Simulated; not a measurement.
```cif
data_sc2nbcses2o
_symmetry_space_group_name_H-M 'P 1'
_symmetry_Int_Tables_number 1
_cell_length_a 3.2205
_cell_length_b 3.2205
_cell_length_c 29.3273
_cell_angle_alpha 90.000
_cell_angle_beta 90.000
_cell_angle_gamma 120.000
_cell_volume 263.41
loop_
_atom_site_label
_atom_site_type_symbol
_atom_site_fract_x
_atom_site_fract_y
_atom_site_fract_z
_atom_site_occupancy
Se1 Se 0.33333 0.66667 0.30688 1
Nb2 Nb 0.00000 0.00000 0.36886 1
O3 O 0.33333 0.66667 0.40011 1
S4 S 0.66667 0.33333 0.48480 1
Sc5 Sc 0.00000 0.00000 0.54342 1
C6 C 0.33333 0.66667 0.58836 1
Sc7 Sc 0.66667 0.33333 0.63350 1
S8 S 0.00000 0.00000 0.69312 1
_calc_subject 'Stack of 2H-NbOSe under Sc2CS2 MXene, shifted by a third of the diagonal in a perpendicular field'
_calc_method 'plane-wave DFT, PBEsol-D3(BJ), built-in PAW (and 2 further levels or steps)'
_calc_program 'unnamed code'
_calc_settings_of_one_run 'cutoff 420 eV, 18×18×1 k-mesh, smearing width 0.02585 eV, collinear spin, 2 layers, PAW set soft 2, starting moments 0 0.18 0.08 0.01 0 -0 0 0 μB'
_calc_cost '11 runs, 6.6 min in all on 4 threads of Intel Xeon 6975P-C (Granite Rapids), shared host (the runs of this entry)'
_calc_notes 'The run is spin-polarised, with a total moment of 0.64 μB a cell (absolute 0.66). The program’s warnings: xc potential rough in thin density. There is no gap over 0.03 eV, with or without the field. For an open d or f shell that can be the fault of a semilocal functional without a Hubbard term. Spin-orbit coupling is left out. The MXene’s terminations sit over the metal atoms of its far layer; the site over carbon or nitrogen, which some compounds prefer, was not run.'
_calc_gap_without_field 'none'
_calc_work_function_upper_face '6.78 eV'
_calc_step_between_the_vacuum_levels '1.52 eV'
_calc_equivalent_conductor_thickness_atoms_held '13.4 Å'
_calc_equivalent_conductor_thickness_atoms_relaxed '13.4 Å'
```

[Logs are printed without paths, hosts, clocks, repeated set-up lines and the standing remarks that a program may print on its own settings, such as how far it seeks lower states.]

[Hosts, paths, dates, database ids (printed as entryN), source tags and the programs' standing remarks are cut or masked in the printed files.]

[Maps of the electrostatic potential energy from the program leave out the sawtooth potential of an applied field or a dipole correction, so their vacuum need not be flat; planar profiles and work functions include it.]
